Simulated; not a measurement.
# PtC (model cell, started as layered BN type): phonons and vibrational spectra

Aim: the vibrations of PtC (model cell, started as layered BN type), their spectra, and whether the structure is stable.

Program: an electronic-structure code. Level of theory: DFT PBE, scalar-relativistic, plane waves, PAW. Results are calculated unless marked as measured.

The structure was built from a prototype and need not be the compound's stable phase.

### Step 1. The starting structure

Symmetry: P6_3/mmc, No. 194, hexagonal system. Conventional cell: a = 3.386 Å, b = 3.386 Å, c = 4.888 Å, α = 90.00°, β = 90.00°, γ = 120.00°. Nearest to Pt lie 3 C at 1.95 to 1.96 Å. Nearest to C lie 3 Pt at 1.95 to 1.96 Å. Farther neighbours are not listed.

### Step 2. Coarse relaxation

A rough relaxation comes first, because large forces or stress need no tight tolerances yet.

input.yaml

```yaml
crystal:
  lattice:
    - [3.38616, 0.0, 0.0]
    - [-1.69308, 2.9325, 0.0]
    - [0.0, 0.0, 4.8875]
  atoms:
    - { symbol: Pt, position: [0.333333, 0.666667, 0.25] }
    - { symbol: Pt, position: [0.666667, 0.333333, 0.75] }
    - { symbol: C, position: [0.666667, 0.333333, 0.25] }
    - { symbol: C, position: [0.333333, 0.666667, 0.75] }
kpoints:
  mp_grid: { grid: [6, 6, 4] }
hamiltonian:
  xc: pbe
scf:
  occupations: { method: gaussian, width: 0.1 }
output:
  forces: true
  stress: true
  eigenvalues: true
relax:
  adjacent_minimum: "off"
  f_tol: 0.05
  max_steps: 80
  cell: { stress_tol: 0.5 }
```

Launch:

```console
$ dft run input.yaml --threads 4 --pin off --max-ram 7168MiB --backend cpu --events-out ev --progress --plain --runs-dir out
```

Numbers of over 12 decimals in the logs are rounded to 6 here.

The log of the run:

```text
[...]
cell:  # Å, volume = 54.3183 Å³
    - [3.495761, 0.0, 0.0]
    - [-1.747881, 3.027418, 0.0]
    - [0.0, 0.0, 5.132532]
  atoms:
    - { symbol: Pt, position: [0.333333, 0.666667, 0.25] }
    - { symbol: Pt, position: [0.666667, 0.333333, 0.750000] }
    - { symbol: C, position: [0.666667, 0.333333, 0.25] }
    - { symbol: C, position: [0.333333, 0.666667, 0.750000] }
[key lines of the parts left out:]
SCF converged after 5 iterations
Free energy (F): -25542.532080 eV
Fermi energy:    15.431924 eV
P = ⅓ Tr σ = 0.4062 GPa (4.062 kbar)
```

Wall time 3.3 s (4 threads of Intel Xeon Platinum 8259CL at 2.50GHz (Skylake/Cascade Lake), shared host); peak memory 0.41 GiB.

Step by step:

| step | energy less that of the first step (eV) | largest force component (eV/Å) | pressure (GPa) | volume (Å³) |
| --- | --- | --- | --- | --- |
| 1 | 0.0000 | 0.0000 | 26.77 | 48.53 |
| 2 | -0.3980 | 0.0000 | 0.77 | 54.14 |
| 3 | -0.3982 | 0.0000 | 0.14 | 54.32 |
| 4* | -0.4117 | 0.0000 | 0.41 | 54.32 |

Relaxation steps marked * repeat the geometry before them on a plane-wave basis chosen anew for their cell, so energy and pressure can jump there.

The run keeps the 24 symmetry operations that it works with, so distortions that break them were not tested.

| conventional cell, symmetrised | before | after | change |
| --- | --- | --- | --- |
| a (Å) | 3.386 | 3.496 | +3.2 % |
| b (Å) | 3.386 | 3.496 | +3.2 % |
| c (Å) | 4.888 | 5.133 | +5.0 % |
| volume (Å³/atom) | 12.13 | 13.58 | +11.9 % |

This step gave:

- pressure: 0.4062 GPa
- volume per atom: 13.58 Å³
- gap on the k-mesh: 0 eV

In this step the volume went from 12.13 to 13.58 Å³/atom.

### Step 3. Relaxation, k-mesh 15×15×8

The cell and atoms are relaxed, since residual forces and stress would shift the frequencies.

input.yaml

```yaml
crystal:
  lattice:
    - [3.4957612556, 0.0, 0.0]
    - [-1.7478806278, 3.0274180529, 0.0]
    - [0.0, 0.0, 5.1325322649]
  atoms:
    - { symbol: Pt, position: [0.3333333333, 0.6666666667, 0.25] }
    - { symbol: Pt, position: [0.6666666667, 0.3333333333, 0.75] }
    - { symbol: C, position: [0.6666666667, 0.3333333333, 0.25] }
    - { symbol: C, position: [0.3333333333, 0.6666666667, 0.75] }
kpoints:
  mp_grid: { grid: [15, 15, 8] }
hamiltonian:
  xc: pbe
scf:
  occupations: { method: gaussian, width: 0.1 }
output:
  forces: true
  stress: true
  eigenvalues: true
relax:
  adjacent_minimum: "off"
  f_tol: 0.005
  max_steps: 80
  cell: { stress_tol: 0.05 }
```

The log of the run:

```text
[...]
Crystal: 4 atoms, lattice volume = 54.318 Å³
Basis set: ecut = 420 eV, 1079 PW (Γ), exchange–correlation on 48×48×72 points (8 copies of the dense FFT grid, shifted against one another)
Bands: 27, of which v1, the nominal top of the filled ones, is band 22 counted from 1 (21 counted from 0)
Symmetry: 24 space group operations
[...]
k-points: 135 of 1800
[...]
--- Relaxed structure (28 steps of the walk, 26 accepted, 6 SCFs on fresh bases) ---
[...]
cell:  # Å, volume = 83.6966 Å³
    - [3.350691, 0, 0]
    - [-1.675345, 2.901783, 0]
    - [0, 0, 8.608119]
  atoms:
    - { symbol: Pt, position: [0.333333, 0.666667, 0.25] }
    - { symbol: Pt, position: [0.666667, 0.333333, 0.75] }
    - { symbol: C, position: [0.666667, 0.333333, 0.25] }
    - { symbol: C, position: [0.333333, 0.666667, 0.75] }
[key lines of the parts left out:]
SCF converged after 4 iterations
Free energy (F): -25543.051710 eV
Fermi energy:    8.108619 eV
P = ⅓ Tr σ = -0.0037 GPa (-0.037 kbar)
```

Wall time 2.4 min (4 threads); peak memory 0.63 GiB; 9.2 min of CPU time.

Relaxation path (22 of 34):

| step | energy less that of the first step (eV) | largest force component (eV/Å) | pressure (GPa) | volume (Å³) |
| --- | --- | --- | --- | --- |
| 1 | 0.0000 | 0.0000 | 0.05 | 54.32 |
| 3 | -0.0041 | 0.0000 | 8.98 | 54.62 |
| 4 | -0.0385 | 0.0000 | 0.18 | 55.57 |
| 6 | -0.0833 | 0.0000 | 1.22 | 57.45 |
| 7 | -0.1223 | 0.0000 | 1.76 | 59.03 |
| 9 | -0.1419 | 0.0000 | -0.29 | 60.92 |
| 10 | -0.1422 | 0.0000 | -0.02 | 60.98 |
| 12 | -0.2697 | 0.0000 | 1.41 | 62.53 |
| 14 | -0.3517 | 0.0000 | 0.77 | 66.73 |
| 15 | -0.3583 | 0.0000 | -0.01 | 68.43 |
| 17 | -0.4116 | 0.0000 | 0.45 | 70.33 |
| 18 | -0.4219 | 0.0000 | 0.24 | 72.68 |
| 20 | -0.4221 | 0.0000 | 0.11 | 74.70 |
| 21 | -0.4219 | 0.0000 | -0.01 | 74.79 |
| 23 | -0.4391 | 0.0000 | 0.13 | 75.95 |
| 25 | -0.4388 | 0.0000 | 0.02 | 78.41 |
| 26 | -0.4382 | 0.0000 | 0.00 | 78.90 |
| 28 | -0.4441 | 0.0000 | 0.02 | 80.20 |
| 29 | -0.4428 | 0.0000 | 0.00 | 81.58 |
| 31* | -0.4461 | 0.0000 | 0.00 | 81.69 |
| 32 | -0.4453 | 0.0000 | 0.00 | 82.82 |
| 34* | -0.4466 | 0.0000 | 0.00 | 83.70 |

Relaxation steps marked * repeat the geometry before them on a plane-wave basis chosen anew for their cell, so energy and pressure can jump there. Other such steps can lie between the rows shown. Relaxation steps 3, 20 were tried and not accepted.

Forces are held to the 24 operations that the run works with; a distortion that breaks them can't arise in this run.

| cell as run | before | after | change |
| --- | --- | --- | --- |
| a (Å) | 3.496 | 3.351 | -4.1 % |
| b (Å) | 3.496 | 3.351 | -4.1 % |
| c (Å) | 5.133 | 8.608 | +67.7 % |
| volume (Å³/atom) | 13.58 | 20.92 | +54.1 % |

This step gave:

* pressure: -0.003676 GPa
* volume per atom: 20.92 Å³

In this step the volume went from 13.58 to 20.92 Å³/atom.

### Step 4. Relaxation, k-mesh 15×15×6

The relaxation is repeated from its end, on the mesh and smearing that suit the cell and gap now reached.

input.yaml, the sections that differ from step 3:

```yaml
crystal:
  lattice:
    - [3.3506907283, 0.0, 0.0]
    - [-1.6753453642, 2.901783291, 0.0]
    - [0.0, 0.0, 8.6081190421]
  atoms:
    - { symbol: Pt, position: [0.3333333333, 0.6666666667, 0.25] }
    - { symbol: Pt, position: [0.6666666667, 0.3333333333, 0.75] }
    - { symbol: C, position: [0.6666666667, 0.3333333333, 0.25] }
    - { symbol: C, position: [0.3333333333, 0.6666666667, 0.75] }
kpoints:
  mp_grid: { grid: [15, 15, 6] }
# hamiltonian, scf, output, relax: as in step 3
```

The log of the run:

```text
[...]
Crystal: 4 atoms, lattice volume = 83.697 Å³
Basis set: ecut = 420 eV, 1685 PW (Γ), exchange–correlation on 48×48×120 points (8 copies of the dense FFT grid, shifted against one another)
Bands: 27, of which v1, the nominal top of the filled ones, is band 22 counted from 1 (21 counted from 0)
Symmetry: 24 space group operations
[...]
k-points: 108 of 1350
[...]
--- Relaxed structure (1 steps of the walk, 1 accepted, 1 SCFs on fresh bases) ---
[...]
cell:  # Å, volume = 83.6966 Å³
    - [3.350691, 2.886749525649818e-11, 0.0]
    - [-1.675345, 2.901783, 0.0]
    - [0.0, 0.0, 8.6081190421]
  atoms:
    - { symbol: Pt, position: [0.333333, 0.666667, 0.25] }
    - { symbol: Pt, position: [0.666667, 0.333333, 0.750000] }
    - { symbol: C, position: [0.666667, 0.333333, 0.25] }
    - { symbol: C, position: [0.333333, 0.666667, 0.750000] }
[key lines of the parts left out:]
SCF converged after 4 iterations
Free energy (F): -25543.051715 eV
Fermi energy:    8.108734 eV
P = ⅓ Tr σ = -0.0031 GPa (-0.031 kbar)
```

It took 8.7 s on 4 threads; peak memory 0.57 GiB.

Little changed from the start: no atom moved by 0.005 Å and no cell edge by 0.1 %.

This step gave:

```yaml
pressure: -0.003056 GPa
```

In this step the volume went from 20.92 to 20.92 Å³/atom.

### Step 5. Tight relaxation

Phonons need a cell at rest on their own settings, so the relaxation is repeated with tight tolerances on forces and stress on the k mesh and occupations of the first response run.

input.yaml, as its differences from that of step 4:

```diff
@@ -15,3 +15,3 @@
 scf:
-  occupations: { method: gaussian, width: 0.1 }
+  occupations: { method: methfessel_paxton, width: 0.2 }
 output:
@@ -22,4 +22,4 @@
   adjacent_minimum: "off"
-  f_tol: 0.005
-  max_steps: 80
-  cell: { stress_tol: 0.05 }
+  f_tol: 0.001
+  max_steps: 60
+  cell: { stress_tol: 0.01 }
```

The log of the run:

```text
[...]
Crystal: 4 atoms, lattice volume = 83.697 Å³
Basis set: ecut = 420 eV, 1685 PW (Γ), exchange–correlation on 48×48×120 points (8 copies of the dense FFT grid, shifted against one another)
Bands: 27, of which v1, the nominal top of the filled ones, is band 22 counted from 1 (21 counted from 0)
Symmetry: 24 space group operations
[...]
k-points: 108 of 1350
[...]
--- Relaxed structure (10 steps of the walk, 10 accepted, 3 SCFs on fresh bases) ---
[...]
cell:  # Å, volume = 85.7650 Å³
    - [3.349834, 2.8860111044344164e-11, 0.0]
    - [-1.674917, 2.901041, 0.0]
    - [0.0, 0.0, 8.825372]
  atoms:
    - { symbol: Pt, position: [0.333333, 0.666667, 0.25] }
    - { symbol: Pt, position: [0.666667, 0.333333, 0.75] }
    - { symbol: C, position: [0.666667, 0.333333, 0.25] }
    - { symbol: C, position: [0.333333, 0.666667, 0.75] }
[key lines of the parts left out:]
SCF converged after 5 iterations
Free energy (F): -25543.047598 eV
Fermi energy:    7.788082 eV
P = ⅓ Tr σ = 0.0018 GPa (0.018 kbar)
```

Run time: 53 s. Hardware: 4 threads; peak memory 0.59 GiB.

Step by step:

| step | energy less that of the first step (eV) | largest force component (eV/Å) | pressure (GPa) | volume (Å³) |
| --- | --- | --- | --- | --- |
| 1 | 0.0000 | 0.0000 | -0.03 | 83.70 |
| 2 | 0.0000 | 0.0000 | 0.00 | 83.74 |
| 3 | 0.0002 | 0.0000 | 0.05 | 84.02 |
| 4 | 0.0004 | 0.0000 | 0.05 | 84.28 |
| 5 | 0.0006 | 0.0000 | 0.01 | 84.44 |
| 6 | 0.0006 | 0.0000 | 0.00 | 84.45 |
| 7* | -0.0001 | 0.0000 | 0.01 | 84.45 |
| 8 | 0.0001 | 0.0000 | 0.01 | 84.70 |
| 9 | 0.0005 | 0.0000 | 0.00 | 85.19 |
| 10* | -0.0002 | 0.0000 | 0.00 | 85.19 |
| 11 | 0.0002 | 0.0000 | 0.00 | 85.66 |
| 12 | 0.0003 | 0.0000 | 0.00 | 85.77 |
| 13* | -0.0002 | 0.0000 | 0.00 | 85.77 |

Relaxation steps marked * repeat the geometry before them on a plane-wave basis chosen anew for their cell, so energy and pressure can jump there.

Forces are held to the 24 operations that the run works with; a distortion that breaks them can't arise in this run.

| conventional cell, symmetrised | before | after | change |
| --- | --- | --- | --- |
| a (Å) | 3.351 | 3.350 | -0.0 % |
| b (Å) | 3.351 | 3.350 | -0.0 % |
| c (Å) | 8.608 | 8.825 | +2.5 % |
| volume (Å³/atom) | 20.92 | 21.44 | +2.5 % |

The relaxed structure:

```xyz
4
Lattice="3.3498 0.0000 0.0000 -1.6749 2.9010 0.0000 0.0000 0.0000 8.8254" Properties=species:S:1:pos:R:3 pbc="T T T"
Pt    0.0000    1.9340    2.2063
Pt    1.6749    0.9670    6.6190
C     1.6749    0.9670    2.2063
C     0.0000    1.9340    6.6190
```

Numbers from this step:

```yaml
pressure: 0.001788 GPa
volume_per_atom: 21.44 Å³
```

The forces vanish by symmetry and the pressure is 0.002 GPa, within the tolerances set. The cell now holds 21.44 Å³/atom.

### Step 6. Linear response at the zone centre

The zone centre comes first: it holds the modes that light can see, as far as symmetry allows. No field response is asked, since the mesh shows no gap.

input.yaml, the sections that differ from step 5:

```yaml
crystal:
  lattice:
    - [3.3498336265, 0.0, 0.0]
    - [-1.6749168133, 2.901041019, 0.0]
    - [0.0, 0.0, 8.8253723278]
  atoms:
    - { symbol: Pt, position: [0.3333333333, 0.6666666667, 0.25] }
    - { symbol: Pt, position: [0.6666666667, 0.3333333333, 0.75] }
    - { symbol: C, position: [0.6666666667, 0.3333333333, 0.25] }
    - { symbol: C, position: [0.3333333333, 0.6666666667, 0.75] }
output:
  eigenvalues: true
phonons:
  method: dfpt
# kpoints, hamiltonian, scf: as in step 5
# relax: removed
```

The log of the run:

```text
zone centre: on kpoints.mp_grid the ground state, and the responses unless they are solved on pairs of k-points, stand on 256 of the mesh's 1350 k-points, reduced under 4 symmetry operations, with k and −k counted as one. Each operation leaves every solved displacement unchanged or reverses it
[...]
Crystal: 4 atoms, lattice volume = 85.765 Å³
Basis set: ecut = 420 eV, 1685 PW (Γ), exchange–correlation on 48×48×120 points (8 copies of the dense FFT grid, shifted against one another)
Bands: 27, of which v1, the nominal top of the filled ones, is band 22 counted from 1 (21 counted from 0)
Symmetry: 24 space group operations
k-points: 256 of 1350 (irreducible under 4 space group operations, time reversal used)
[...]
SCF iter   1: F=—  HF=-25543.066090 eV  |F-HF|=—  |Δ(HF+E_count)|=         —  Δρ=9.77e-3  dr2=7.75e-2  ethr=1.77e-3  ⟨swp⟩=5.1  Hψ=27942  notcnv=0
[...]
SCF iter   8: F=-25543.047598 eV  HF=-25543.047598 eV  |F-HF|=1.46e-11  |Δ(HF+E_count)|=  1.31e-10  S|Δr|=    0.00e0  Δρ=4.84e-8  dr2=1.06e-12  ethr=1.00e-12  ⟨swp⟩=7.5  Hψ=32388  notcnv=0
SCF 1 converged in 8 iterations: F = -25543.047598 eV  dr2 = 1.06e-12
[...]
DFPT response loops at Γ: preconditioner auto → none (partly filled bands, converged f_vac=0.247); β = 0.50; Broyden in place of MSR1
SCF converged after 8 iterations
[...]
Free energy (F): -25543.047598 eV
[...]
Internal energy: -25543.043083 eV  (E = F + TS)
E sigma→0 (E₀):  -25543.046469 eV
Entropy (-TS):   -0.004515 eV (-1.129 meV/atom)
Fermi energy:    7.788083 eV
[...]
--- Band table (eV; the first three rows and the last of 256) ---
  k-point 0: bands = [... 18 lower, 4.7835, 4.7835, 5.1227, 5.5336, 11.8489, 12.8439, 12.8633, 13.5567, ... 1 higher]
  k-point 1: bands = [... 18 lower, 4.7822, 4.7822, 5.1663, 5.5148, 11.8766, 12.5472, 13.2199, 13.5585, ... 1 higher]
  k-point 2: bands = [... 18 lower, 4.7789, 4.7789, 5.2648, 5.4593, 11.9602, 12.2961, 13.5631, 13.5631, ... 1 higher]
  k-point 255: bands = [... 18 lower, 4.7876, 4.7876, 6.3203, 6.3203, 8.4756, 8.4756, 9.2967, 9.2967, ... 1 higher]
--- Phonons (Γ-DFPT): 4 representative perturbations + reference, on 256 of 1350 k-points (Σ response iterations 14) ---
  k mesh reduced under 4 symmetry operations, with k and −k counted as one. Each operation leaves every solved displacement unchanged or reverses it
  ASR residual: 2.761e-5 → 0.000e0 eV/Å²; symmetrization residual: 6.086e-6 eV/Å²
  ASR residual per site (eV/Å²): 2.76e-5 2.76e-5 2.50e-5 2.50e-5
  Γ frequencies (cm⁻¹): -3.84 -3.84 0.00 0.00 0.00 10.73 27.18 27.50 728.45 728.45 731.43 731.43
  non-analytic LO–TO correction: not included (Born effective charges unavailable; polar crystals: no LO–TO splitting at Γ)
```

Wall time 90 s (4 threads); peak memory 1.8 GiB; 5.5 min of CPU time.

Numbers from this step:

- sum-rule residual before enforcement: 2.76e-5 eV/Å²
- point group: 6/mmm
- highest optical mode at the zone centre (no LO-TO term): 731.4 cm⁻¹
- lowest optical zone-centre mode: -3.84 cm⁻¹

Patterns of degenerate modes are one choice out of their space. Modes at Γ, with each element's share of the kinetic energy:

| mode | frequency (cm⁻¹) | symmetry | Pt % | C % |
| --- | --- | --- | --- | --- |
| 1 | -3.8 | E2g | 94 | 6 |
| 2 | -3.8 | E2g | 94 | 6 |
| 3 | 0.0 | acoustic | 94 | 6 |
| 4 | 0.0 | acoustic | 94 | 6 |
| 5 | 0.0 | acoustic | 94 | 6 |
| 6 | 10.7 | B1g | 95 | 5 |
| 7 | 27.2 | B1g | 5 | 95 |
| 8 | 27.5 | A2u | 6 | 94 |
| 9 | 728.5 | E2g | 6 | 94 |
| 10 | 728.5 | E2g | 6 | 94 |
| 11 | 731.4 | E1u | 6 | 94 |
| 12 | 731.4 | E1u | 6 | 94 |

Displacements in mode 7 (27.2 cm⁻¹), the largest set to 1:
```
Pt1  0.00  0.00 -0.06
Pt2  0.00  0.00  0.06
C3   0.00  0.00  1.00
C4   0.00  0.00 -1.00
```

Displacements in mode 9 (728.5 cm⁻¹), the largest set to 1:
```
Pt1  0.00  0.06  0.00
Pt2  0.00 -0.06  0.00
C3   0.00 -1.00  0.00
C4   0.00  1.00  0.00
```

Before it was imposed, the acoustic sum rule was missed by 2.8e-5 eV/Å². Small misses are needed for a sound result but don't prove that mesh and cutoff are converged. The lowest optical mode is slightly imaginary, 3.8i cm⁻¹, too near zero to call.

(Continued in part 2 of 2.)

[Logs are printed without paths, hosts, clocks, repeated set-up lines and the standing remarks that a program may print on its own settings, such as how far it seeks lower states.]

[Hosts, paths, dates, database ids (printed as entryN), source tags and the programs' standing remarks are cut or masked in the printed files.]
